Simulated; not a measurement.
# Mo2CO2 monolayer: phonons and vibrational spectra, part 2 of 3

How does Mo2CO2 monolayer vibrate, and is this structure a minimum?

DFT LDA, scalar-relativistic, plane waves, PAW.

So far. Step 2 (Coarse relaxation): The program solves this slab on a cell height of its own, 32.6 Å, in place of the one typed.

## Step 4: Tight relaxation

Phonons need a cell at rest on their own settings, so the relaxation is repeated with tight tolerances on forces and stress, using the mesh and the filling of the phonon run that follows.

The input, input.yaml:

```yaml
crystal:
  lattice:
    - [3.0482313973, 0.0, 0.0]
    - [-1.5241156986, 2.6398458267, 0.0]
    - [0.0, 0.0, 32.6]
  atoms:
    - { symbol: C, position: [0.0, 0.0, 0.3067484663] }
    - { symbol: Mo, position: [0.3333333333, 0.6666666667, 0.3407464831] }
    - { symbol: Mo, position: [0.6666666667, 0.3333333333, 0.2727504494] }
    - { symbol: O, position: [0.6666666667, 0.3333333333, 0.3741793968] }
    - { symbol: O, position: [0.3333333333, 0.6666666667, 0.2393175357] }
  periodic: [true, true, false]
kpoints:
  mp_grid: { grid: [18, 18, 1] }
hamiltonian:
  xc: lda
scf:
  occupations: { method: methfessel_paxton, width: 0.15 }
output:
  forces: true
  stress: true
  eigenvalues: true
  write_density: true
  write_potential: true
  elf: true
  volumetric_format: npy
relax:
  adjacent_minimum: "off"
  f_tol: 0.001
  max_steps: 60
  cell: { stress_2d_tol: 0.002 }
```

Started as:

```console
> dft run input.yaml --threads 8 --pin off --max-ram 14336MiB --backend cpu --events-out ev --progress --plain --runs-dir out
```

Numbers of over 12 decimals in the logs are rounded to 6 here.

Output:

```text
[...]
Crystal: 5 atoms, lattice volume = 262.328 Å³
Basis set: ecut = 420 eV, 5089 PW (Γ)
Bands: 27, of which v1, the nominal top of the filled ones, is band 22 counted from 1 (21 counted from 0)
Symmetry: 12 space group operations
[...]
k-points: 37 of 324
[...]
cell:  # Å, volume = 262.1778 Å³
    - [3.047360, -2.8859235762840568e-11, 0]
    - [-1.523680, 2.639092, 0]
    - [0, 0, 32.6]
  atoms:
    - { symbol: C, position: [0, 0, 0.30674846626] }
    - { symbol: Mo, position: [0.333333, 0.666667, 0.340746] }
    - { symbol: Mo, position: [0.666667, 0.333333, 0.272751] }
    - { symbol: O, position: [0.666667, 0.333333, 0.374215] }
    - { symbol: O, position: [0.333333, 0.666667, 0.239282] }
[key lines of the parts left out:]
SCF converged after 10 iterations
Free energy (F): -11038.919558 eV
Fermi energy:    -6.484599 eV
P = ½ c Tr σ = -0.0001 N/m
```

Run time: 21 s. Hardware: 8 threads of Arm Neoverse V2, shared host; peak memory 0.85 GiB.

Little changed from the start: no atom moved by 0.005 Å and no cell edge by 0.1 %.

Numbers from this step:

```
area per atom : 1.608 Å²
```

Valence density in the ac plane at fractional y = 0.333, with atoms of Mo and O within 0.2 Å of it. It is the smooth field of the valence electrons, not physical close to the nuclei.

Ten steps, logarithmic in the rise over the least value, from '0' (0.0 e/Å³) to '9' (5.4 e/Å³), each cell a mean:
```
0000000000000000
0000000000000000
0000000000000000
0000000000000000
0000000000000000
0000000000000000
0000000000000000
0000000000000000
0000000000000000
0000000000000000
0000000000000000
0000000000000000
0000000000000000
0000000000000000
2211123567888754
5555555567887655
5555555556666555
5444445789999986
3344333223333222
0000000000000000
0000000000000000
0000000000000000
0000000000000000
0000000000000000
```
Columns run along a (3.0 Å), rows up along c (32.6 Å). Atoms in or near the plane, at fractional coordinates: Mo at (0.67, 0.27), O at (0.67, 0.37).

ELF in the ac plane at fractional y = 0.333, with atoms of Mo and O within 0.2 Å of it. It is the smooth field of the valence electrons, not physical close to the nuclei.

Values, 24 rows by 16 columns, each cell a mean:
```
0.00 0.00 0.00 0.00 0.00 0.00 0.00 0.00 0.00 0.00 0.00 0.00 0.00 0.00 0.00 0.00
0.00 0.00 0.00 0.00 0.00 0.00 0.00 0.00 0.00 0.00 0.00 0.00 0.00 0.00 0.00 0.00
0.00 0.00 0.00 0.00 0.00 0.00 0.00 0.00 0.00 0.00 0.00 0.00 0.00 0.00 0.00 0.00
0.00 0.00 0.00 0.00 0.00 0.00 0.00 0.00 0.00 0.00 0.00 0.00 0.00 0.00 0.00 0.00
0.00 0.00 0.00 0.00 0.00 0.00 0.00 0.00 0.00 0.00 0.00 0.00 0.00 0.00 0.00 0.00
0.00 0.00 0.00 0.00 0.00 0.00 0.00 0.00 0.00 0.00 0.00 0.00 0.00 0.00 0.00 0.00
0.00 0.00 0.00 0.00 0.00 0.00 0.00 0.00 0.00 0.00 0.00 0.00 0.00 0.00 0.00 0.00
0.00 0.00 0.00 0.00 0.00 0.00 0.00 0.00 0.00 0.00 0.00 0.00 0.00 0.00 0.00 0.00
0.00 0.00 0.00 0.00 0.00 0.00 0.00 0.00 0.00 0.00 0.00 0.00 0.00 0.00 0.00 0.00
0.00 0.00 0.00 0.00 0.00 0.00 0.00 0.00 0.00 0.00 0.00 0.00 0.00 0.00 0.00 0.00
0.00 0.00 0.00 0.00 0.00 0.00 0.00 0.00 0.00 0.00 0.00 0.00 0.00 0.00 0.00 0.00
0.00 0.00 0.00 0.00 0.00 0.00 0.00 0.00 0.00 0.00 0.00 0.00 0.00 0.00 0.00 0.00
0.00 0.00 0.00 0.00 0.00 0.00 0.00 0.00 0.00 0.00 0.00 0.00 0.00 0.00 0.00 0.00
0.01 0.00 0.00 0.00 0.00 0.01 0.03 0.06 0.09 0.11 0.13 0.13 0.12 0.10 0.07 0.04
0.32 0.12 0.04 0.04 0.08 0.24 0.48 0.65 0.73 0.73 0.69 0.68 0.72 0.74 0.68 0.54
0.21 0.22 0.26 0.28 0.25 0.23 0.27 0.38 0.47 0.50 0.47 0.47 0.49 0.49 0.41 0.30
0.39 0.45 0.48 0.49 0.46 0.41 0.34 0.29 0.28 0.29 0.31 0.31 0.30 0.28 0.29 0.33
0.20 0.24 0.31 0.32 0.27 0.20 0.27 0.49 0.65 0.67 0.60 0.58 0.66 0.67 0.55 0.33
0.35 0.47 0.52 0.53 0.49 0.39 0.27 0.16 0.10 0.10 0.11 0.11 0.10 0.09 0.12 0.21
0.03 0.04 0.05 0.06 0.05 0.03 0.02 0.01 0.01 0.00 0.00 0.00 0.00 0.00 0.01 0.01
0.00 0.00 0.00 0.00 0.00 0.00 0.00 0.00 0.00 0.00 0.00 0.00 0.00 0.00 0.00 0.00
0.00 0.00 0.00 0.00 0.00 0.00 0.00 0.00 0.00 0.00 0.00 0.00 0.00 0.00 0.00 0.00
0.00 0.00 0.00 0.00 0.00 0.00 0.00 0.00 0.00 0.00 0.00 0.00 0.00 0.00 0.00 0.00
0.00 0.00 0.00 0.00 0.00 0.00 0.00 0.00 0.00 0.00 0.00 0.00 0.00 0.00 0.00 0.00
```
Columns run along a (3.0 Å), rows up along c (32.6 Å). Atoms in or near the plane, at fractional coordinates: Mo at (0.67, 0.27), O at (0.67, 0.37).

Electrostatic potential energy in the ac plane at fractional y = 0.333, with atoms of Mo and O within 0.2 Å of it. With pseudopotentials it is smooth inside the atoms' cores, unlike the true potential.

Ten even steps from '_' (-38 eV) to '@' (0 eV), each cell a mean:
```
@@@@@@@@@@@@@@@@@@@@@@@@@@@@@@@@
@@@@@@@@@@@@@@@@@@@@@@@@@@@@@@@@
@@@@@@@@@@@@@@@@@@@@@@@@@@@@@@@@
@@@@@@@@@@@@@@@@@@@@@@@@@@@@@@@@
@@@@@@@@@@@@@@@@@@@@@@@@@@@@@@@@
@@@@@@@@@@@@@@@@@@@@@@@@@@@@@@@@
@@@@@@@@@@@@@@@@@@@@@@@@@@@@@@@@
@@@@@@@@@@@@@@@@@@@@@@@@@@@@@@@@
@@@@@@@@@@@@@@@@@@@@@@@@@@@@@@@@
@@@@@@@@@@@@@@@@@@@@@@@@@@@@@@@@
@@@@@@@@@@@@@@@@@@@@@@@@@@@@@@@@
@@@@@@@@@@@@@@@@@@@@@@@@@@@@@@@@
@@@@@@@@@@@@@@@@@@@@@@@@@@@@@@@@
@@@@@@@@@@@@@@@@@@@@@@@@@@@@@@@@
@@@@@@@@@@@@@@%%**========++##@@
++====--==++****++========++****
****************++++++++++++****
++########**--________________::
@@@@@@@@@@@@@@%%%%%%######%%%%%%
@@@@@@@@@@@@@@@@@@@@@@@@@@@@@@@@
@@@@@@@@@@@@@@@@@@@@@@@@@@@@@@@@
@@@@@@@@@@@@@@@@@@@@@@@@@@@@@@@@
@@@@@@@@@@@@@@@@@@@@@@@@@@@@@@@@
@@@@@@@@@@@@@@@@@@@@@@@@@@@@@@@@
```
Columns run along a (3.0 Å; values clipped at the 3rd and 97th percentile), rows up along c (32.6 Å). Atoms in or near the plane, at fractional coordinates: Mo at (0.67, 0.27), O at (0.67, 0.37).

The largest force component left is 0.046 meV/Å, within the tolerances set.

## Step 5: Zone-centre response

The zone centre comes first: it holds the modes that light can see, as far as symmetry allows. No field response is asked, since the mesh shows no gap.

The input, input.yaml:

```yaml
crystal:
  lattice:
    - [3.0473603928, 0.0, 0.0]
    - [-1.5236801964, 2.6390915146, 0.0]
    - [0.0, 0.0, 32.6]
  atoms:
    - { symbol: C, position: [0.0, 0.0, 0.3067484663] }
    - { symbol: Mo, position: [0.3333333333, 0.6666666667, 0.3407459856] }
    - { symbol: Mo, position: [0.6666666667, 0.3333333333, 0.2727509469] }
    - { symbol: O, position: [0.6666666667, 0.3333333333, 0.3742147815] }
    - { symbol: O, position: [0.3333333333, 0.6666666667, 0.239282151] }
  periodic: [true, true, false]
kpoints:
  mp_grid: { grid: [18, 18, 1] }
hamiltonian:
  xc: lda
scf:
  occupations: { method: methfessel_paxton, width: 0.15 }
output:
  eigenvalues: true
phonons:
  method: dfpt
```

Output:

```text
Warning: crystal.symmetry: narrowed to the stabiliser of the run's FFT grids — unitary ops 12 → 6. A phonons.method: dfpt run fills in the rows of the dynamical matrix that it does not solve by its symmetry operations, which is exact only for operations that map its FFT grids onto themselves: filled in by any other, the frequencies could depend on the order in which like atoms are typed, or, by more than the grids' own error, on where the crystal sits among the grids' points. Excluded: 6 operations. The run can therefore solve more perturbations, solve them on more k-points, or both, and cost more. [rest of the remark cut]
[...]
Crystal: 5 atoms, lattice volume = 262.178 Å³
Basis set: ecut = 420 eV, 5089 PW (Γ), exchange–correlation on 48×48×450 points (8 copies of the dense FFT grid, shifted against one another)
Bands: 27, of which v1, the nominal top of the filled ones, is band 22 counted from 1 (21 counted from 0)
Symmetry: 12 space group operations
k-points: 91 of 324 (irreducible under 2 space group operations, time reversal used)
[...]
SCF iter   1: F=—  HF=-11038.930271 eV  |F-HF|=—  |Δ(HF+E_count)|=         —  Δρ=5.48e-3  dr2=4.80e-2  ethr=1.77e-3  ⟨swp⟩=13.3  Hψ=19901  notcnv=0
[...]
SCF iter  10: F=-11038.919441 eV  HF=-11038.919441 eV  |F-HF|=1.46e-10  |Δ(HF+E_count)|=  6.69e-10  S|Δr|=    0.00e0  Δρ=3.08e-8  dr2=2.27e-12  ethr=1.00e-12  ⟨swp⟩=16.3  Hψ=22777  notcnv=0
SCF 1 converged in 10 iterations: F = -11038.919441 eV  dr2 = 2.27e-12
[...]
DFPT response loops at Γ: preconditioner auto → none (partly filled bands, converged f_vac=0.779); β = 0.50; Broyden in place of MSR1
SCF converged after 10 iterations
[...]
Free energy (F): -11038.919441 eV
[...]
Internal energy: -11038.924136 eV  (E = F + TS)
E sigma→0 (E₀):  -11038.920615 eV
Entropy (-TS):   0.004695 eV (0.939 meV/atom)
Fermi energy:    -6.484653 eV
[...]
--- Band table (eV; the first three rows and the last of 91) ---
  k-point 0: bands = [... 18 lower, -8.9139, -8.9139, -8.8561, -8.8561, -7.0747, -6.2044, -6.2044, -4.5119, ... 1 higher]
  k-point 1: bands = [... 18 lower, -9.4134, -8.9733, -8.4655, -8.3541, -7.0868, -6.1644, -6.1130, -4.4721, ... 1 higher]
  k-point 2: bands = [... 18 lower, -9.8759, -8.8934, -8.3449, -7.8936, -6.9545, -6.0153, -5.9379, -4.5042, ... 1 higher]
  k-point 90: bands = [... 18 lower, -10.6309, -10.1208, -7.7786, -6.9503, -6.0445, -5.1418, -4.7786, -4.4621, ... 1 higher]
--- Phonons (Γ-DFPT): 10 representative perturbations + reference, on 91 of 324 k-points (Σ response iterations 52) ---
  ASR residual: 9.146e-5 → 0.000e0 eV/Å²; symmetrization residual: 8.281e-6 eV/Å²
  The last average, over the group as it would stand without the narrowing to the FFT grids, took up to 2.503e-6 eV/Å² of the zone centre's force constants
  ASR residual per site (eV/Å²): 1.35e-6 9.15e-5 9.07e-5 3.74e-5 3.24e-5
  Γ frequencies (cm⁻¹): 0.00 0.00 0.00 175.83 175.83 275.98 336.32 336.32 380.19 380.19 542.06 557.36 657.78 772.64 772.64
  non-analytic LO–TO correction: not included (Born effective charges unavailable; polar crystals: no LO–TO splitting at Γ)
```

It took 2.2 min on 8 threads; peak memory 2.3 GiB; 17 min of CPU time.

In the SCF lines HF is the Harris–Foulkes energy and dr2 the Hartree energy of the density residual, in eV; the loop may stop once dr2 is under the threshold and the program's other checks hold. Hψ counts applications of the Hamiltonian.

This step gave:

* sum-rule residual before enforcement: 9.15e-5 eV/Å²
* point group: -3m
* highest optical mode at the zone centre (no LO-TO term): 772.6 cm⁻¹
* lowest optical zone-centre mode: 175.8 cm⁻¹

Patterns of degenerate modes are one choice out of their space. Modes at Γ, with each element's share of the kinetic energy:

| mode | frequency (cm⁻¹) | symmetry | C % | Mo % | O % |
| --- | --- | --- | --- | --- | --- |
| 1 | 0.0 | acoustic | 5 | 81 | 14 |
| 2 | 0.0 | acoustic | 5 | 81 | 14 |
| 3 | 0.0 | acoustic | 5 | 81 | 14 |
| 4 | 175.8 | Eg | 0 | 95 | 5 |
| 5 | 175.8 | Eg | 0 | 95 | 5 |
| 6 | 276.0 | A1g | 0 | 86 | 14 |
| 7 | 336.3 | Eu | 0 | 15 | 85 |
| 8 | 336.3 | Eu | 0 | 15 | 85 |
| 9 | 380.2 | Eg | 0 | 5 | 95 |
| 10 | 380.2 | Eg | 0 | 5 | 95 |
| 11 | 542.1 | A2u | 5 | 17 | 78 |
| 12 | 557.4 | A1g | 0 | 14 | 86 |
| 13 | 657.8 | A2u | 90 | 1 | 9 |
| 14 | 772.6 | Eu | 95 | 4 | 1 |
| 15 | 772.6 | Eu | 95 | 4 | 1 |

Displacements in mode 5 (175.8 cm⁻¹), the largest set to 1:
```
C1   0.00  0.00  0.00
Mo2  1.00  0.03  0.00
Mo3 -1.00 -0.03  0.00
O4   0.57  0.01  0.00
O5  -0.57 -0.01  0.00
```

Displacements in mode 12 (557.4 cm⁻¹), the largest set to 1:
```
C1   0.00  0.00  0.00
Mo2  0.00  0.00  0.16
Mo3  0.00  0.00 -0.16
O4   0.00  0.00 -1.00
O5   0.00  0.00  1.00
```

Before it was imposed, the acoustic sum rule was missed by 9.1e-5 eV/Å². Small misses are needed for a sound result but don't prove that mesh and cutoff are converged. The lowest optical mode is real, 176 cm⁻¹.

(Continued in part 3 of 3.)

[Logs are printed without paths, hosts, clocks, repeated set-up lines and the standing remarks that a program may print on its own settings, such as how far it seeks lower states.]

[Hosts, paths, dates, database ids (printed as entryN), source tags and the programs' standing remarks are cut or masked in the printed files.]
